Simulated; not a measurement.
# NaF (001) on HfC(001): work function and capacitance, part 3 of 6

Wanted: Δφ, ε and EOT of NaF (001) on HfC(001).

Plane-wave DFT, PBEsol, built-in PAW (the session's first sound run).

So far, work function, upper face (eV): step 2 (the bare metal) 4.07; step 3 (10 atoms, units 1) 1.46.

## Step 6: Field on, atoms free, 10 atoms, units 1, field 0.1 V/Å

Now the atoms may follow the field. A weak field makes forces of meV/Å to tens of meV/Å, so the force tolerance is set well below the usual one.

input.yaml

```yaml
crystal:
  lattice:
    - [3.2739044, 0.0, 0.0]
    - [0.0, 3.2739044, 0.0]
    - [0.0, 0.0, 27.4080233095]
  atoms:
    - { symbol: Hf, position: [0.5, 0.5, 0.3283709992] }
    - { symbol: C, position: [0.0, 0.0, 0.3283709992] }
    - { symbol: Hf, position: [0.0, 0.0, 0.4131639718] }
    - { symbol: C, position: [0.5, 0.5, 0.4131639718] }
    - { symbol: Hf, position: [0.5, 0.5, 0.4961872962] }
    - { symbol: C, position: [0.0, 0.0, 0.4968147874] }
    - { symbol: Hf, position: [0.0, 0.0, 0.5787807674] }
    - { symbol: C, position: [0.5, 0.5, 0.5803467042] }
    - { symbol: Na, position: [0.5, 0.5, 0.6697514168] }
    - { symbol: F, position: [0.0, 0.0, 0.6678987696] }
kpoints:
  mp_grid: { grid: [10, 10, 1] }
hamiltonian:
  xc: pbesol
scf:
  occupations: { method: fermi_dirac, width: 0.1 }
  convergence: { dr2_threshold: 1.0e-10 }
efield:
  axis: 3
  dipole_correction: true
  ramp_position: 0.97
  ramp_width: 0.06
  amplitude: 0.1
relax:
  f_tol: 0.001
  max_steps: 60
  constraints: [{ sites: [0, 1, 2, 3] }]
output:
  write_potential: true
  write_density: true
  volumetric_format: npy
```

Launch:

```
$ dft run input.yaml --threads 4 --pin off --max-ram 12288MiB --backend cpu --events-out ev --progress --plain --runs-dir out
```

Numbers of over 12 decimals in the logs are rounded to 6 here.

The log of the run:

```text
[...]
Crystal: 10 atoms, lattice volume = 293.772 Å³
Basis set: ecut = 420 eV, 5827 PW (Γ), exchange–correlation on 48×48×384 points (8 copies of the dense FFT grid, shifted against one another)
Bands: 82, of which v1, the nominal top of the filled ones, is band 68 counted from 1 (67 counted from 0)
Symmetry: 8 space group operations
[...]
k-points: 21 of 100
[...]
SCF iter   1: F=—  HF=-65673.281972 eV  |F-HF|=—  |Δ(HF+E_count)|=         —  Δρ=8.90e-2  dr2=3.96e1  ethr=3.10e-3  p=0.075 e·Å  D=4.61e-2 V/Å  ΔV_dip=-1.26 eV  dr2_dipole=1.70e-1  V_vac-E_F(+/−)=10.21/8.97 eV  ⟨swp⟩=5.9  Hψ=6590  notcnv=0  defer=24
[...]
SCF iter  19: F=-65663.300159 eV  HF=-65663.300159 eV  |F-HF|=2.76e-10  |Δ(HF+E_count)|=   6.61e-9  Δρ=1.23e-7  dr2=4.37e-11  ethr=1.00e-12  p=0.203 e·Å  D=1.25e-1 V/Å  ΔV_dip=-3.44 eV  dr2_dipole=2.87e-15  V_vac-E_F(+/−)=2.18/3.11 eV  ⟨swp⟩=8.9  Hψ=11627  notcnv=0
SCF 1 converged in 19 iterations: F = -65663.300159 eV  dr2 = 4.37e-11
[...]
relax step   1: F+E_penalty+E_count = -65663.30015922 eV  Δ(F+E_penalty+E_count) = +0.000e0 eV  max|allowed force component| = 4.912e-2 eV/Å  Δτ_max = 0.0000 Å  (19 SCF iters, accepted)
[...]
SCF iter   8: F=-65663.300450 eV  HF=-65663.300450 eV  |F-HF|=2.62e-10  |Δ(HF+E_count)|=  4.37e-11  Δρ=8.43e-8  dr2=9.45e-12  ethr=1.00e-12  p=0.209 e·Å  D=1.29e-1 V/Å  ΔV_dip=-3.53 eV  dr2_dipole=3.09e-13  V_vac-E_F(+/−)=2.08/3.11 eV  ⟨swp⟩=8.0  Hψ=10846  notcnv=0
SCF 2 converged in 8 iterations: F = -65663.300450 eV  dr2 = 9.45e-12
relax step   2: F+E_penalty+E_count = -65663.30044974 eV  Δ(F+E_penalty+E_count) = -2.905e-4 eV  max|allowed force component| = 9.349e-3 eV/Å  Δτ_max = 0.0076 Å  (8 SCF iters, accepted)
SCF iter   1: F=—  HF=-65663.300255 eV  |F-HF|=—  |Δ(HF+E_count)|=         —  Δρ=4.53e-5  dr2=1.23e-5  ethr=3.23e-7  p=0.209 e·Å  D=1.29e-1 V/Å  ΔV_dip=-3.53 eV  dr2_dipole=1.37e-6  V_vac-E_F(+/−)=2.08/3.11 eV  ⟨swp⟩=3.0  Hψ=2665  notcnv=0  defer=89
[...]
SCF iter   7: F=-65663.300456 eV  HF=-65663.300456 eV  |F-HF|=1.75e-10  |Δ(HF+E_count)|=  8.73e-11  Δρ=6.47e-8  dr2=9.90e-12  ethr=1.00e-12  p=0.210 e·Å  D=1.29e-1 V/Å  ΔV_dip=-3.54 eV  dr2_dipole=3.58e-13  V_vac-E_F(+/−)=2.08/3.11 eV  ⟨swp⟩=8.0  Hψ=10573  notcnv=0
SCF 3 converged in 7 iterations: F = -65663.300456 eV  dr2 = 9.90e-12
relax step   3: F+E_penalty+E_count = -65663.30045586 eV  Δ(F+E_penalty+E_count) = -6.115e-6 eV  max|allowed force component| = 6.293e-3 eV/Å  Δτ_max = 0.0017 Å  (7 SCF iters, accepted)
[...]
relax step   4: F+E_penalty+E_count = -65663.30045830 eV  Δ(F+E_penalty+E_count) = -2.444e-6 eV  max|allowed force component| = 1.397e-3 eV/Å  Δτ_max = 0.0006 Å  (6 SCF iters, accepted)
SCF iter   1: F=—  HF=-65663.300500 eV  |F-HF|=—  |Δ(HF+E_count)|=         —  Δρ=5.72e-6  dr2=1.64e-7  ethr=1.45e-9  p=0.210 e·Å  D=1.29e-1 V/Å  ΔV_dip=-3.54 eV  dr2_dipole=1.17e-11  V_vac-E_F(+/−)=2.08/3.11 eV  ⟨swp⟩=2.2  Hψ=3526  notcnv=0  defer=89
[...]
SCF iter   5: F=-65663.300458 eV  HF=-65663.300458 eV  |F-HF|=1.46e-10  |Δ(HF+E_count)|=  1.89e-10  Δρ=2.28e-7  dr2=9.85e-11  ethr=1.00e-12  p=0.210 e·Å  D=1.29e-1 V/Å  ΔV_dip=-3.54 eV  dr2_dipole=1.03e-11  V_vac-E_F(+/−)=2.08/3.11 eV  ⟨swp⟩=7.3  Hψ=11602  notcnv=0
SCF 5 converged in 5 iterations: F = -65663.300458 eV  dr2 = 9.85e-11
relax step   5: F+E_penalty+E_count = -65663.30045839 eV  Δ(F+E_penalty+E_count) = -8.300e-8 eV  max|allowed force component| = 3.261e-4 eV/Å  Δτ_max = 0.0001 Å  (5 SCF iters, accepted)
[...]
SCF converged after 5 iterations
Free energy (F): -65663.300458 eV
[...]
Internal energy: -65663.261632 eV  (E = F + TS)
E sigma→0 (E₀):  -65663.281045 eV
Entropy (-TS):   -0.038826 eV (-3.883 meV/atom)
Fermi energy:    5.844704 eV
Dipole field:    D = 0.129120 V/Å  (p = 0.209625 e·Å, saw-weighted, corrected)
Work function:   not extracted (applied field tilts the vacuum); planar V_es + V_field profile in the machine report
[...]
--- Forces (eV/Å), atoms counted from 1 ---
  atom   1  Hf     0.00000000     0.00000000     1.47648694
  atom   2  C      0.00000000     0.00000000    -0.54950172
  atom   3  Hf    -0.00000000     0.00000000    -0.09093209
  atom   4  C      0.00000000     0.00000000    -0.83591474
  atom   5  Hf    -0.00000000     0.00000000    -0.00032611
  atom   6  C      0.00000000     0.00000000    -0.00015834
  atom   7  Hf    -0.00000000     0.00000000     0.00013672
  atom   8  C      0.00000000     0.00000000     0.00022606
  atom   9  Na     0.00000000     0.00000000    -0.00000091
  atom  10  F      0.00000000     0.00000000    -0.00002074
  max |Σ_I F_I| component: 4.92e-6 eV/Å
--- Band table (eV; the first three rows and the last of 21) ---
  k-point 0: bands = [... 64 lower, 5.6296, 5.6296, 5.8970, 6.1723, 6.1723, 6.6994, 6.8489, 6.8547, ... 10 higher]
  k-point 1: bands = [... 64 lower, 5.2159, 5.5629, 5.7503, 6.1197, 6.1403, 6.4526, 6.7956, 6.8872, ... 10 higher]
  k-point 2: bands = [... 64 lower, 4.3834, 4.6706, 4.8851, 5.0471, 6.9678, 7.1596, 7.3814, 7.5168, ... 10 higher]
  k-point 20: bands = [... 64 lower, 5.1608, 5.1608, 5.4916, 5.6149, 5.6149, 5.7086, 7.6791, 7.6791, ... 10 higher]
--- Relaxed structure (5 steps of the walk, 5 accepted, 0 SCFs on fresh bases) ---
  F+E_penalty+E_count = -65663.30045839 eV   max|allowed force component| = 3.261e-4 eV/Å
  atoms:
    - { symbol: Hf, position: [0.5, 0.5, 0.328371] }
    - { symbol: C, position: [0.0, 0.0, 0.328371] }
    - { symbol: Hf, position: [0.0, 0.0, 0.4131639718] }
    - { symbol: C, position: [0.5, 0.5, 0.4131639718] }
    - { symbol: Hf, position: [0.5, 0.5, 0.496206] }
    - { symbol: C, position: [0, 0.0, 0.496794] }
    - { symbol: Hf, position: [0, 0.0, 0.578825] }
    - { symbol: C, position: [0.5, 0.5, 0.580334] }
    - { symbol: Na, position: [0.5, 0.5, 0.669830] }
    - { symbol: F, position: [0, 0.0, 0.667561] }
```

Wall time 71 s (4 threads of Arm Neoverse V2, shared host); peak memory 0.96 GiB; 4.6 min of CPU time.

Step by step:

```tsv
step	energy less that of the first step (eV)	largest force component (eV/Å)
1	0.0000	0.0491
2	-0.0003	0.0093
3	-0.0003	0.0063
4	-0.0003	0.0014
5	-0.0003	0.0003
```

The run keeps the 8 symmetry operations that it works with, so distortions that break them were not tested.

The relaxed structure:

```xyz
10
Lattice="3.2739 0.0000 0.0000 0.0000 3.2739 0.0000 0.0000 0.0000 27.4080" Properties=species:S:1:pos:R:3
Hf    1.6370    1.6370    9.0000
C     0.0000    0.0000    9.0000
Hf    0.0000    0.0000   11.3240
C     1.6370    1.6370   11.3240
Hf    1.6370    1.6370   13.6000
C     0.0000    0.0000   13.6161
Hf    0.0000    0.0000   15.8644
C     1.6370    1.6370   15.9058
Na    1.6370    1.6370   18.3587
F     0.0000    0.0000   18.2965
```

Numbers from this step:

```
energy at zero smearing : -65663.2810 eV
dipole along the normal : 0.2096 e·Å
```

The relaxation took 5 steps and lowered the energy by 3.0e-4 eV; the largest force on the free atoms ends at 3.3e-4 eV/Å.

The dipole is 0.210 e·Å.

## Step 7: Relaxing in the field, 10 atoms, units 1, field -0.1 V/Å

The opposite sign, again from the field-free geometry; the difference of the two cancels what relaxes without a field.

input.yaml, as its differences from that of step 6:

```diff
@@ -28,3 +28,3 @@
   ramp_width: 0.06
-  amplitude: 0.1
+  amplitude: -0.1
 relax:
```

The log of the run:

```text
[...]
Crystal: 10 atoms, lattice volume = 293.772 Å³
Basis set: ecut = 420 eV, 5827 PW (Γ), exchange–correlation on 48×48×384 points (8 copies of the dense FFT grid, shifted against one another)
Bands: 82, of which v1, the nominal top of the filled ones, is band 68 counted from 1 (67 counted from 0)
Symmetry: 8 space group operations
[...]
k-points: 21 of 100
[...]
SCF iter   1: F=—  HF=-65673.288528 eV  |F-HF|=—  |Δ(HF+E_count)|=         —  Δρ=8.90e-2  dr2=3.96e1  ethr=3.10e-3  p=-0.075 e·Å  D=-4.62e-2 V/Å  ΔV_dip=1.26 eV  dr2_dipole=1.14e-1  V_vac-E_F(+/−)=8.95/10.20 eV  ⟨swp⟩=5.9  Hψ=6586  notcnv=0  defer=24
[...]
SCF iter  18: F=-65663.272910 eV  HF=-65663.272910 eV  |F-HF|=5.82e-11  |Δ(HF+E_count)|=   1.02e-9  Δρ=9.34e-8  dr2=2.49e-11  ethr=1.00e-12  p=0.068 e·Å  D=4.16e-2 V/Å  ΔV_dip=-1.14 eV  dr2_dipole=1.50e-12  V_vac-E_F(+/−)=0.70/4.36 eV  ⟨swp⟩=9.3  Hψ=12058  notcnv=0
SCF 1 converged in 18 iterations: F = -65663.272910 eV  dr2 = 2.49e-11
[...]
relax step   1: F+E_penalty+E_count = -65663.27290978 eV  Δ(F+E_penalty+E_count) = +0.000e0 eV  max|allowed force component| = 4.347e-2 eV/Å  Δτ_max = 0.0000 Å  (18 SCF iters, accepted)
[...]
SCF iter   8: F=-65663.273161 eV  HF=-65663.273161 eV  |F-HF|=4.37e-11  |Δ(HF+E_count)|=    0.00e0  Δρ=7.67e-8  dr2=2.29e-11  ethr=1.00e-12  p=0.064 e·Å  D=3.92e-2 V/Å  ΔV_dip=-1.08 eV  dr2_dipole=2.02e-12  V_vac-E_F(+/−)=0.76/4.36 eV  ⟨swp⟩=8.7  Hψ=11509  notcnv=0
SCF 2 converged in 8 iterations: F = -65663.273161 eV  dr2 = 2.29e-11
relax step   2: F+E_penalty+E_count = -65663.27316075 eV  Δ(F+E_penalty+E_count) = -2.510e-4 eV  max|allowed force component| = 1.337e-2 eV/Å  Δτ_max = 0.0070 Å  (8 SCF iters, accepted)
SCF iter   1: F=—  HF=-65663.272982 eV  |F-HF|=—  |Δ(HF+E_count)|=         —  Δρ=8.02e-5  dr2=5.39e-5  ethr=6.78e-7  p=0.064 e·Å  D=3.92e-2 V/Å  ΔV_dip=-1.08 eV  dr2_dipole=1.23e-5  V_vac-E_F(+/−)=0.76/4.36 eV  ⟨swp⟩=3.0  Hψ=2721  notcnv=0  defer=83
[...]
SCF iter   7: F=-65663.273169 eV  HF=-65663.273169 eV  |F-HF|=4.37e-11  |Δ(HF+E_count)|=  4.37e-11  Δρ=1.30e-7  dr2=6.33e-11  ethr=1.00e-12  p=0.063 e·Å  D=3.87e-2 V/Å  ΔV_dip=-1.06 eV  dr2_dipole=4.61e-13  V_vac-E_F(+/−)=0.78/4.36 eV  ⟨swp⟩=9.2  Hψ=12014  notcnv=0
SCF 3 converged in 7 iterations: F = -65663.273169 eV  dr2 = 6.33e-11
relax step   3: F+E_penalty+E_count = -65663.27316901 eV  Δ(F+E_penalty+E_count) = -8.264e-6 eV  max|allowed force component| = 1.117e-2 eV/Å  Δτ_max = 0.0025 Å  (7 SCF iters, accepted)
[...]
relax step   4: F+E_penalty+E_count = -65663.27317533 eV  Δ(F+E_penalty+E_count) = -6.314e-6 eV  max|allowed force component| = 1.233e-3 eV/Å  Δτ_max = 0.0005 Å  (6 SCF iters, accepted)
SCF iter   1: F=—  HF=-65663.273208 eV  |F-HF|=—  |Δ(HF+E_count)|=         —  Δρ=5.64e-6  dr2=1.60e-7  ethr=1.07e-9  p=0.063 e·Å  D=3.87e-2 V/Å  ΔV_dip=-1.06 eV  dr2_dipole=8.49e-9  V_vac-E_F(+/−)=0.78/4.36 eV  ⟨swp⟩=2.1  Hψ=3532  notcnv=0  defer=83
[...]
SCF iter   6: F=-65663.273175 eV  HF=-65663.273175 eV  |F-HF|=5.82e-11  |Δ(HF+E_count)|=  1.60e-10  Δρ=8.22e-8  dr2=3.29e-11  ethr=1.00e-12  p=0.063 e·Å  D=3.88e-2 V/Å  ΔV_dip=-1.06 eV  dr2_dipole=4.88e-12  V_vac-E_F(+/−)=0.78/4.36 eV  ⟨swp⟩=7.0  Hψ=11061  notcnv=0
SCF 5 converged in 6 iterations: F = -65663.273175 eV  dr2 = 3.29e-11
relax step   5: F+E_penalty+E_count = -65663.27317542 eV  Δ(F+E_penalty+E_count) = -8.669e-8 eV  max|allowed force component| = 3.505e-4 eV/Å  Δτ_max = 0.0002 Å  (6 SCF iters, accepted)
[...]
the search or the solves at the SCF's close seem to have found levels that the self-consistency loop had missed (the run counts 1). By its estimate they hold under 1e-12 electrons; where the run keeps them, the occupations were computed again with them
[...]
SCF converged after 6 iterations
Free energy (F): -65663.273175 eV
[...]
Internal energy: -65663.234085 eV  (E = F + TS)
E sigma→0 (E₀):  -65663.253630 eV
Entropy (-TS):   -0.039090 eV (-3.909 meV/atom)
Fermi energy:    5.862696 eV
Dipole field:    D = 0.038760 V/Å  (p = 0.062926 e·Å, saw-weighted, corrected)
Work function:   not extracted (applied field tilts the vacuum); planar V_es + V_field profile in the machine report
[...]
--- Forces (eV/Å), atoms counted from 1 ---
  atom   1  Hf     0.00000000     0.00000000     1.44087504
  atom   2  C      0.00000000     0.00000000    -0.51738127
  atom   3  Hf    -0.00000000     0.00000000    -0.11045563
  atom   4  C      0.00000000     0.00000000    -0.81323680
  atom   5  Hf     0.00000000     0.00000000     0.00032042
  atom   6  C     -0.00000000     0.00000000     0.00035054
  atom   7  Hf    -0.00000000     0.00000000    -0.00023690
  atom   8  C     -0.00000000     0.00000000    -0.00027467
  atom   9  Na     0.00000000     0.00000000     0.00000761
  atom  10  F     -0.00000000     0.00000000     0.00002058
  max |Σ_I F_I| component: 1.11e-5 eV/Å
--- Band table (eV; the first three rows and the last of 21) ---
  k-point 0: bands = [... 64 lower, 5.6468, 5.6468, 5.9180, 6.1945, 6.1945, 6.4251, 6.8686, 6.8711, ... 10 higher]
  k-point 1: bands = [... 64 lower, 5.2328, 5.5793, 5.7722, 6.1364, 6.1588, 6.4702, 6.5416, 6.8989, ... 10 higher]
  k-point 2: bands = [... 64 lower, 4.4001, 4.6876, 4.9068, 5.0670, 6.9021, 6.9876, 7.4019, 7.5918, ... 10 higher]
  k-point 20: bands = [... 64 lower, 5.1673, 5.1673, 5.5063, 5.6344, 5.6344, 5.7379, 7.7029, 7.7029, ... 10 higher]
--- Relaxed structure (5 steps of the walk, 5 accepted, 0 SCFs on fresh bases) ---
  F+E_penalty+E_count = -65663.27317542 eV   max|allowed force component| = 3.505e-4 eV/Å
  atoms:
    - { symbol: Hf, position: [0.5, 0.5, 0.328371] }
    - { symbol: C, position: [0.0, 0.0, 0.328371] }
    - { symbol: Hf, position: [0.0, 0.0, 0.4131639718] }
    - { symbol: C, position: [0.5, 0.5, 0.4131639718] }
    - { symbol: Hf, position: [0.5, 0.5, 0.496171] }
    - { symbol: C, position: [0, 0.0, 0.496837] }
    - { symbol: Hf, position: [0, 0.0, 0.578743] }
    - { symbol: C, position: [0.5, 0.5, 0.580366] }
    - { symbol: Na, position: [0.5, 0.5, 0.669692] }
    - { symbol: F, position: [0, 0.0, 0.668253] }
```

Run time: 72 s. Hardware: 4 threads; peak memory 0.96 GiB.

Relaxation path:

```tsv
step	energy less that of the first step (eV)	largest force component (eV/Å)
1	0.0000	0.0435
2	-0.0003	0.0134
3	-0.0003	0.0112
4	-0.0003	0.0012
5	-0.0003	0.0004
```

The run keeps the 8 symmetry operations that it works with, so distortions that break them were not tested.

The relaxed structure:

```cif
data_structure
_symmetry_space_group_name_H-M 'P 1'
_symmetry_Int_Tables_number 1
_cell_length_a 3.2739
_cell_length_b 3.2739
_cell_length_c 27.4080
_cell_angle_alpha 90.000
_cell_angle_beta 90.000
_cell_angle_gamma 90.000
_cell_volume 293.77
loop_
_atom_site_label
_atom_site_type_symbol
_atom_site_fract_x
_atom_site_fract_y
_atom_site_fract_z
_atom_site_occupancy
Hf1 Hf 0.50000 0.50000 0.32837 1
C2 C 0.00000 0.00000 0.32837 1
Hf3 Hf 0.00000 0.00000 0.41316 1
C4 C 0.50000 0.50000 0.41316 1
Hf5 Hf 0.50000 0.50000 0.49617 1
C6 C 0.00000 0.00000 0.49684 1
Hf7 Hf 0.00000 0.00000 0.57874 1
C8 C 0.50000 0.50000 0.58037 1
Na9 Na 0.50000 0.50000 0.66969 1
F10 F 0.00000 0.00000 0.66825 1
```

This step gave:

| Property | Result |
| --- | --- |
| energy at zero smearing | -65663.2536 eV |
| dipole along the normal | 0.06293 e·Å |

The relaxation took 5 steps and lowered the energy by 2.7e-4 eV; the largest force on the free atoms ends at 3.5e-4 eV/Å.

The dipole is 0.0629 e·Å.

[end of part 3 of 6]

[Logs are printed without paths, hosts, clocks, repeated set-up lines and the standing remarks that a program may print on its own settings, such as how far it seeks lower states.]

[Hosts, paths, dates, database ids (printed as entryN), source tags and the programs' standing remarks are cut or masked in the printed files.]

[Maps of the electrostatic potential energy from the program leave out the sawtooth potential of an applied field or a dipole correction, so their vacuum need not be flat; planar profiles and work functions include it.]
